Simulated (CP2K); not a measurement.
# Near-edge X-ray absorption of thiophene by TDDFT

Where do the core excitations of thiophene lie (S L₂,₃ edge), and which settings decide that?

Method: linear-response TDDFT with core-valence separation, all-electron GAPW, in CP2K 2026.2.

## (1) The structure

Bond lengths: C1–C2 1.425 Å, C2–C3 1.378 Å, C3–S4 1.712 Å, C1–C5 1.378 Å, S4–C5 1.712 Å, C1–H6 1.083 Å, C2–H7 1.083 Å, C3–H8 1.081 Å, C5–H9 1.081 Å. Angles: C1–C2–C3 112.0°, C1–C2–H7 124.6°, C3–C2–H7 123.4°, C2–C1–C5 112.0°, C2–C1–H6 124.6°, C5–C1–H6 123.3°, C2–C3–S4 112.1°, C2–C3–H8 127.8°, S4–C3–H8 120.1°, C3–S4–C5 91.8°, C1–C5–S4 112.1°, C1–C5–H9 127.8°, S4–C5–H9 120.1°.

## (2) Relaxing the start structure

The start structure is a rough guess, built from the bonding pattern.

File run.inp:

```
&GLOBAL
  PROJECT mol
  RUN_TYPE GEO_OPT
  PRINT_LEVEL LOW
&END GLOBAL
&MOTION
  &GEO_OPT
    OPTIMIZER BFGS
    MAX_ITER 60
    MAX_FORCE 6.0E-4
    MAX_DR 6.0E-3
    RMS_DR 3.0E-3
  &END GEO_OPT
&END MOTION
&FORCE_EVAL
  &DFT
    BASIS_SET_FILE_NAME BASIS_MOLOPT_UZH
    POTENTIAL_FILE_NAME POTENTIAL_UZH
    CHARGE 0
    &MGRID
      CUTOFF 320
      REL_CUTOFF 40
    &END MGRID
    &SCF
      EPS_SCF 1.0E-6
      MAX_SCF 60
    &END SCF
    &XC
      &XC_FUNCTIONAL PBE
      &END XC_FUNCTIONAL
    &END XC
  &END DFT
  &SUBSYS
    &CELL
      ABC 12 12 12
      PERIODIC XYZ
    &END CELL
    &TOPOLOGY
      &CENTER_COORDINATES
      &END CENTER_COORDINATES
    &END TOPOLOGY
    &COORD
      C     0.533200   -0.848100    0.085000
      C    -0.852500   -0.517800    0.126800
      C    -1.067300    0.831700   -0.048700
      S     0.395900    1.693700   -0.262500
      C     1.322900    0.261900   -0.120800
      H     0.931200   -1.848900    0.199900
      H    -1.651500   -1.233200    0.277800
      H    -2.012700    1.356400   -0.062100
      H     2.400800    0.304200   -0.195300
    &END COORD
    &KIND C
      BASIS_SET TZV2P-MOLOPT-PBE-GTH-q4
      POTENTIAL GTH-PBE-q4
    &END KIND
    &KIND S
      BASIS_SET TZV2P-MOLOPT-PBE-GTH-q6
      POTENTIAL GTH-PBE-q6
    &END KIND
    &KIND H
      BASIS_SET TZV2P-MOLOPT-PBE-GTH-q1
      POTENTIAL GTH-PBE-q1
    &END KIND
  &END SUBSYS
&END FORCE_EVAL
```

Command:

```sh
> OMP_NUM_THREADS=2 cp2k.psmp -i run.inp -o run.out
```

Numbers of over 12 decimals in the logs are rounded to 6 here.

The log of the run:

```text
 [... set-up and first SCF ...]
    16 DIIS/Diag.  0.44E-06    1.0     0.00000059       -35.3172608021 -1.64E-12
  *** SCF run converged in    16 steps ***
  Electronic density on regular grids:        -25.9999999999        0.0000000001
  Core density on regular grids:               25.9999999977       -0.0000000023
  Total charge density on r-space grids:       -0.0000000022
  Total charge density g-space grids:          -0.0000000022
  Overlap energy of the core charge distribution:               2.38997e-06
[...]
Total charge density on r-space grids:       -0.0000000022
  Total charge density g-space grids:          -0.0000000022
  Overlap energy of the core charge distribution:               2.20762e-06
  Self energy of the core charge distribution:                -83.125015
  Core Hamiltonian energy:                                     23.968425
  Hartree energy:                                              34.442618
  Exchange-correlation energy:                                -10.603473
  Total energy:                                               -35.317442
 ENERGY| Total FORCE_EVAL ( QS ) energy [hartree]            -35.317442
```

Run time: 83 s. Hardware: 2 threads of Arm Neoverse V1, shared host; peak memory 0.99 GiB; 2.4 min of CPU time.

The optimisation converged. Bond lengths (Å): C1–C2 1.424, C1–C5 1.377, C2–C3 1.378, C3–S4 1.718, S4–C5 1.718, C–H 1.086 to 1.088.

## (3) S L₂,₃ edge, PBEh(45%), aug-cc-pVDZ

One atom of each bonding pattern is excited: S4 (bonded to 2 C).

File run.inp:

```
&GLOBAL
  PROJECT mol
  RUN_TYPE ENERGY
  PRINT_LEVEL LOW
&END GLOBAL
&FORCE_EVAL
  &DFT
    BASIS_SET_FILE_NAME EMSL_BASIS_SETS
    POTENTIAL_FILE_NAME POTENTIAL
    AUTO_BASIS RI_XAS MEDIUM
    CHARGE 0
    &MGRID
      CUTOFF 300
      REL_CUTOFF 50
      NGRIDS 5
    &END MGRID
    &QS
      METHOD GAPW
    &END QS
    &POISSON
      PERIODIC NONE
      PSOLVER WAVELET
    &END POISSON
    &SCF
      SCF_GUESS ATOMIC
      EPS_SCF 1.0E-07
      MAX_SCF 60
    &END SCF
    &RELATIVISTIC
      METHOD ZORA
      ZORA_TYPE MP
      TRANSFORMATION ATOM
    &END RELATIVISTIC
    &XC
      &XC_FUNCTIONAL
        &HYB_GGA_XC_PBEH
          _BETA 0.45
        &END HYB_GGA_XC_PBEH
      &END XC_FUNCTIONAL
      &HF
        FRACTION 0.45
        &MEMORY
          MAX_MEMORY 3600
        &END MEMORY
      &END HF
    &END XC
    &XAS_TDP
      &DONOR_STATES
        DEFINE_EXCITED BY_INDEX
        ATOM_LIST 4
        STATE_TYPES 2p
        N_SEARCH 9
        LOCALIZE
      &END DONOR_STATES
      TAMM_DANCOFF T
      N_EXCITED 16
      EXCITATIONS RCS_SINGLET
      EXCITATIONS RCS_TRIPLET
      SOC
      GRID S 150 200
      &KERNEL
        RI_REGION 3
        &XC_FUNCTIONAL
          &HYB_GGA_XC_PBEH
            _BETA 0.45
          &END HYB_GGA_XC_PBEH
        &END XC_FUNCTIONAL
        &EXACT_EXCHANGE
          FRACTION 0.45
        &END EXACT_EXCHANGE
      &END KERNEL
    &END XAS_TDP
    &LOCALIZE
    &END LOCALIZE
  &END DFT
  &SUBSYS
    &CELL
      ABC 13 13 13
      PERIODIC NONE
    &END CELL
    &TOPOLOGY
      &CENTER_COORDINATES
      &END CENTER_COORDINATES
    &END TOPOLOGY
    &COORD
      C     0.532974   -0.844795    0.083795
      C    -0.851098   -0.513667    0.127063
      C    -1.076421    0.834108   -0.046884
      S     0.396195    1.692133   -0.262387
      C     1.331634    0.258074   -0.122132
      H     0.925072   -1.853231    0.200279
      H    -1.648013   -1.238949    0.278920
      H    -2.024167    1.363212   -0.061788
      H     2.413825    0.303114   -0.196866
    &END COORD
    &KIND C
      BASIS_SET aug-cc-pVDZ
      POTENTIAL ALL
    &END KIND
    &KIND S
      BASIS_SET aug-cc-pVDZ
      POTENTIAL ALL
    &END KIND
    &KIND H
      BASIS_SET aug-cc-pVDZ
      POTENTIAL ALL
    &END KIND
  &END SUBSYS
&END FORCE_EVAL
```

The log of the run:

```text
[banner, memory and clock lines left out]
 [... set-up lines ...]
 [... banner ...]
 TOTAL NUMBERS AND MAXIMUM NUMBERS
  Total number of            - Atomic kinds:                                   3
                             - Atoms:                                          9
                             - Shell sets:                                    60
                             - Shells:                                        67
                             - Primitive Cartesian functions:                120
                             - Cartesian basis functions:                    165
                             - Spherical basis functions:                    155
  Maximum angular momentum of the orbital basis functions:                     2
 SCF PARAMETERS         Density guess:                                    ATOMIC
                        max_scf:                                              60
                        max_scf_history:                                       0
                        max_diis:                                              4
                        eps_scf:                                        1.00E-07
                        eps_scf_history:                                0.00E+00
                        eps_diis:                                       1.00E-01
                        eps_eigval:                                     1.00E-05
                        level_shift [a.u.]:                             0.000000
                        Mixing method:                           DIRECT_P_MIXING
                        No outer SCF
 Extrapolation method: initial_guess
 Number of electrons:                                                         44
 Number of occupied orbitals:                                                 22
 Number of molecular orbitals:                                                22
 Number of orbital functions:                                                155
 Number of independent orbital functions:                                    155
 SCF WAVEFUNCTION OPTIMIZATION
  Step     Update method      Time    Convergence         Total energy    Change
     1 P_Mix/Diag. 0.40E+00   11.2     1.29965947      -555.8785441316 -5.56E+02
     2 P_Mix/Diag. 0.40E+00    2.6     0.82458402      -555.0957828921  7.83E-01
     3 P_Mix/Diag. 0.40E+00    2.5     0.52242991      -554.7373035343  3.58E-01
     4 P_Mix/Diag. 0.40E+00    2.5     0.32429131      -554.5634221132  1.74E-01
     5 P_Mix/Diag. 0.40E+00    2.6     0.19862732      -554.4743520702  8.91E-02
     6 P_Mix/Diag. 0.40E+00    2.6     0.12030877      -554.4265672628  4.78E-02
     7 P_Mix/Diag. 0.40E+00    2.6     0.07210529      -554.4000016616  2.66E-02
     8 DIIS/Diag.  0.16E-02    2.6     0.04165774      -554.3848500141  1.52E-02
     9 DIIS/Diag.  0.18E-03    2.6     0.00038105      -554.3633243752  2.15E-02
    10 DIIS/Diag.  0.24E-03    2.6     0.00053957      -554.3633241803  1.95E-07
    11 DIIS/Diag.  0.14E-03    2.6     0.00036251      -554.3633245050 -3.25E-07
    12 DIIS/Diag.  0.19E-04    2.6     0.00002823      -554.3633245657 -6.06E-08
    13 DIIS/Diag.  0.88E-05    2.6     0.00000993      -554.3633245669 -1.26E-09
    14 DIIS/Diag.  0.47E-05    2.6     0.00000345      -554.3633245670 -1.05E-10
    15 DIIS/Diag.  0.18E-05    2.6     0.00000148      -554.3633245671 -2.98E-11
    16 DIIS/Diag.  0.54E-06    2.6     0.00000063      -554.3633245671 -6.25E-12
    17 DIIS/Diag.  0.34E-06    2.6     0.00000034      -554.3633245671 -6.82E-13
    18 DIIS/Diag.  0.10E-06    2.5     0.00000007      -554.3633245671  2.27E-13
  *** SCF run converged in    18 steps ***
  Electronic density on regular grids:        -29.6130296749       14.3869703251
  Core density on regular grids:               44.0000000000       -0.0000000000
  Hard and soft densities (Lebedev):         -181.8748901858     -167.4879204566
  Total Rho_soft + Rho1_hard - Rho1_soft      -43.9999994040
  Total charge density (r-space):               0.0000005960
  Total Rho_soft + Rho0_soft (g-space):         0.0000007226
  Overlap energy of the core charge distribution:               8.27606e-06
  Self energy of the core charge distribution:               -294.036374
  Core Hamiltonian energy:                                   -257.475027
  Hartree energy:                                              95.548118
  Exchange-correlation energy:                                 -8.127407
  Hartree-Fock Exchange energy:                               -21.218927
  GAPW| Exc from hard and soft atomic rho1:                   -19.238406
  GAPW| local Eh = 1 center integrals:                        -49.815308
  Total energy:                                              -554.363325
  !===========================================================================!
  !                              XAS TDP                                      !
  !    Starting TDDFPT driven X-rays absorption spectroscopy calculations     !
  !===========================================================================!
  # Create and initialize the XAS_TDP environment
 LOCALIZE| The spread relative to a set of orbitals is computed
 LOCALIZE| Orbitals to be localized: Those with index between          1 and        9
 LOCALIZE| Spread defined by the Berry phase operator
 LOCALIZE| Optimal unitary transformation generated by Jacobi algorithm
  XAS_TDP| Reference calculation: Restricted Closed-Shell Kohn-Sham
  XAS_TDP| Tamm-Dancoff Approximation (TDA): On
  XAS_TDP| Transition Dipole Representation: VELOCITY
  XAS_TDP| EPS_PGF_XAS: 1.0E-05 (= EPS_PGF_ORB)
  XAS_TDP| EPS_FILTER: 1.0E-10
  XAS_TDP| Radial Grid(s) Info: Kind,  na,  nr
                                   S, 150, 200
  XAS_TDP| RI Region's Radius:  3.00 Ang
  XAS_TDP| XC Kernel Functional(s) used for the kernel:
 [... set-up lines ...]
  XAS_TDP| Exact Exchange Kernel: Yes
  EXACT_EXCHANGE| Scale: 0.450
  EXACT_EXCHANGE| Potential : Coulomb
  EXACT_EXCHANGE| EPS_SCREENING: 1.0E-08
  XAS_TDP| Overlap matrix occupation:  1.00
  # Localizing core orbitals for better identification
    Spread Functional     sum_in -w_i ln(|z_in|^2)    sum_in w_i(1-|z_in|^2)
                          sum_in w_i(1-|z_in|^2)/n
    Initial Spread (Berry) :                11.9162772564       11.0643335258
                                             1.2293703918
    Localization by iterative Jacobi rotation
    Localization  for spin   1 converged in   8837 iterations
    Spread Functional     sum_in -w_i ln(|z_in|^2)    sum_in w_i(1-|z_in|^2)
                          sum_in w_i(1-|z_in|^2)/n
    Total Spread (Berry) :                   1.2014299970        1.1992752221
                                             0.1332528025
  # Diagonalize localized MOs wrt the KS matrix in the subspace of each excited
    atom for better donor state identification.
  # Assign the relevant subset of the    9  lowest energy MOs to excited atoms
                    Associated    Associated        Distance to   MO spread (Ang^2)
  Spin  MO index    atom index     atom kind    MO center (Ang)   -w_i ln(|z_ij|^2)
     1         1             4             S          4.028E-06           3.561E-03
     1         6             4             S          1.952E-03           7.637E-02
     1         7             4             S          8.653E-05           6.826E-02
     1         8             4             S          1.843E-03           6.820E-02
     1         9             4             S          3.853E-05           6.809E-02
  # Integrating the xc kernel on the atomic grids ...
      Excited atom, natoms in RI_REGION:
                 4                    7
  # Computing the RI 3-center Coulomb integrals ...
  # Computing the RI 3-center Exchange integrals for batch    1(/   1) of 1 atoms of kind: S
  # Start of calculations for donor state of type 2p for atom   4 of kind S
    The following localized MO(s) have been associated with the donor state(s)
    based on the overlap with the components of a minimal STO basis:
                                             Spin   MO index     overlap(sum)
                                                1          7          1.33393
                                                1          8          1.23129
                                                1          9          1.18986
    The next best overlap for spin 1 is 0.01004 for MO with index    6
    Mulliken population analysis retricted to the associated MO(s) yields:
                                                  Spin  MO index     charge
                                                     1         7      1.003
                                                     1         8      1.002
                                                     1         9      1.000
    Calculations done:
    First singlet XAS excitation energy (eV):                164.772906
    First triplet XAS excitation energy (eV):                164.508787
    First SOC XAS excitation energy (eV):                    164.195392
  !===========================================================================!
  !     End of TDDFPT driven X-rays absorption spectroscopy calculations      !
  !===========================================================================!
 ENERGY| Total FORCE_EVAL ( QS ) energy [hartree]           -554.363325
```

The job ended after 65 s (2 threads; peak memory 1.6 GiB).

155 basis functions. The leading line of an atom is its first one with 35 % of the strongest within 2.5 eV of its lowest line over the strength cut. The first lines with a strength over 0.0003, states within 0.01 eV together:

```tsv
atom	energy (eV)	states	strength, one atom
S4 (bonded to 2 C)	164.60	1	0.0022
	164.91	1	0.0020
	165.68	2	0.0017
	166.01	1	0.0043
	166.42	1	0.0009
	166.51	1	0.0046
	166.54	2	0.0034
```

Broadened with Gaussians of full width 0.5 eV, alike atoms added (oscillator strength per eV; rows of zeros left out):

```tsv
E (eV)	sum
164.25	0.002
164.50	0.005
164.75	0.006
165.00	0.004
165.25	0.002
165.50	0.003
165.75	0.007
166.00	0.010
166.25	0.013
166.50	0.022
166.75	0.016
167.00	0.006
167.25	0.007
167.50	0.015
167.75	0.017
168.00	0.010
168.25	0.006
168.50	0.006
168.75	0.006
169.00	0.004
169.25	0.003
169.50	0.003
169.75	0.005
170.00	0.004
170.25	0.002
170.50	0.002
170.75	0.002
```

## (4) GW2X correction, S L₂,₃ edge

Changed: GW2X switched on. The orbitals of the earlier run with this functional and basis are copied in, so most of the SCF is skipped.

run.inp, as its differences from that of step 3:

```diff
@@ -24,3 +24,3 @@
     &SCF
-      SCF_GUESS ATOMIC
+      SCF_GUESS RESTART
       EPS_SCF 1.0E-07
@@ -71,2 +71,4 @@
       &END KERNEL
+      &GW2X
+      &END GW2X
     &END XAS_TDP
```

The log of the run:

```text
 [... SCF ...]
 Total energy:                                              -554.363325
 [...]
  # Start of calculations for donor state of type 2p for atom   4 of kind S
    The following localized MO(s) have been associated with the donor state(s)
    based on the overlap with the components of a minimal STO basis:
                                             Spin   MO index     overlap(sum)
                                                1          7          1.33393
                                                1          8          1.23129
                                                1          9          1.18986
    The next best overlap for spin 1 is 0.01004 for MO with index    6
    Mulliken population analysis retricted to the associated MO(s) yields:
                                                  Spin  MO index     charge
                                                     1         7      1.003
                                                     1         8      1.002
                                                     1         9      1.000
    - GW2X correction for donor MO with spin  1 and MO index    7:
                             iteration                convergence (eV)
                                     1                        9.103271
                                     2                        1.128281
                                     3                        0.007625
      Final GW2X shift for this donor MO (eV):   2.985964
    - GW2X correction for donor MO with spin  1 and MO index    8:
                             iteration                convergence (eV)
                                     1                        9.113661
[...]
Final GW2X shift for this donor MO (eV):   3.044336
    - GW2X correction for donor MO with spin  1 and MO index    9:
                             iteration                convergence (eV)
[...]
2                        1.147685
                                     3                        0.007926
      Final GW2X shift for this donor MO (eV):   3.032989
    Calculations done:
    First singlet XAS excitation energy (eV):                167.817246
    First triplet XAS excitation energy (eV):                167.536762
    First SOC XAS excitation energy (eV):                    167.224772
    Ionization potentials for XPS (GW2X + SOC):              172.300664
                                                             171.244810
                                                             171.148595
  !===========================================================================!
  !     End of TDDFPT driven X-rays absorption spectroscopy calculations      !
  !===========================================================================!
 ENERGY| Total FORCE_EVAL ( QS ) energy [hartree]           -552.931755
```

Wall time 23 s (2 threads); peak memory 1.6 GiB.

The closing ENERGY line (-552.932 Ha) differs from the SCF total energy (-554.363 Ha); it is printed after the GW2X step and isn't used here.

The lowest line over the strength cut lies at 167.64 eV, against 164.60 eV (PBEh(45%), aug-cc-pVDZ).

Core ionisation energies at this level: S4 171.15/171.24/172.30 eV; the 2p½ level lies 1.10 eV above the 2p3/2 pair.

## (5) Another functional, S L₂,₃ edge

Changed: functional from PBEh(45%) to PBE0.

run.inp, as its differences from that of step 3:

```diff
@@ -36,3 +36,2 @@
         &HYB_GGA_XC_PBEH
-          _BETA 0.45
         &END HYB_GGA_XC_PBEH
@@ -40,3 +39,3 @@
       &HF
-        FRACTION 0.45
+        FRACTION 0.25
         &MEMORY
@@ -64,3 +63,2 @@
           &HYB_GGA_XC_PBEH
-            _BETA 0.45
           &END HYB_GGA_XC_PBEH
@@ -68,3 +66,3 @@
         &EXACT_EXCHANGE
-          FRACTION 0.45
+          FRACTION 0.25
         &END EXACT_EXCHANGE
```

The log of the run:

```text
 [... SCF ...]
 Total energy:                                              -554.322091
 [...]
  # Start of calculations for donor state of type 2p for atom   4 of kind S
    The following localized MO(s) have been associated with the donor state(s)
    based on the overlap with the components of a minimal STO basis:
                                             Spin   MO index     overlap(sum)
                                                1          7          1.33309
[...]
1         9      1.000
    Calculations done:
    First singlet XAS excitation energy (eV):                160.524842
    First triplet XAS excitation energy (eV):                160.310148
    First SOC XAS excitation energy (eV):                    159.982329
  !===========================================================================!
  !     End of TDDFPT driven X-rays absorption spectroscopy calculations      !
  !===========================================================================!
 ENERGY| Total FORCE_EVAL ( QS ) energy [hartree]           -554.322091
```

Run time: 65 s. Hardware: 2 threads; peak memory 1.6 GiB; 1.8 min of CPU time.

The lowest line over the strength cut lies at 160.85 eV, against 164.60 eV (PBEh(45%), aug-cc-pVDZ).

(Part 1 of 2 ends here.)

[Banner, clock and machine lines of the logs are left out without a mark of their own.]

[Logs are printed without paths, hosts, clocks, repeated set-up lines and the standing remarks that a program may print on its own settings, such as how far it seeks lower states.]

[Hosts, paths, dates, database ids (printed as entryN), source tags and the programs' standing remarks are cut or masked in the printed files.]
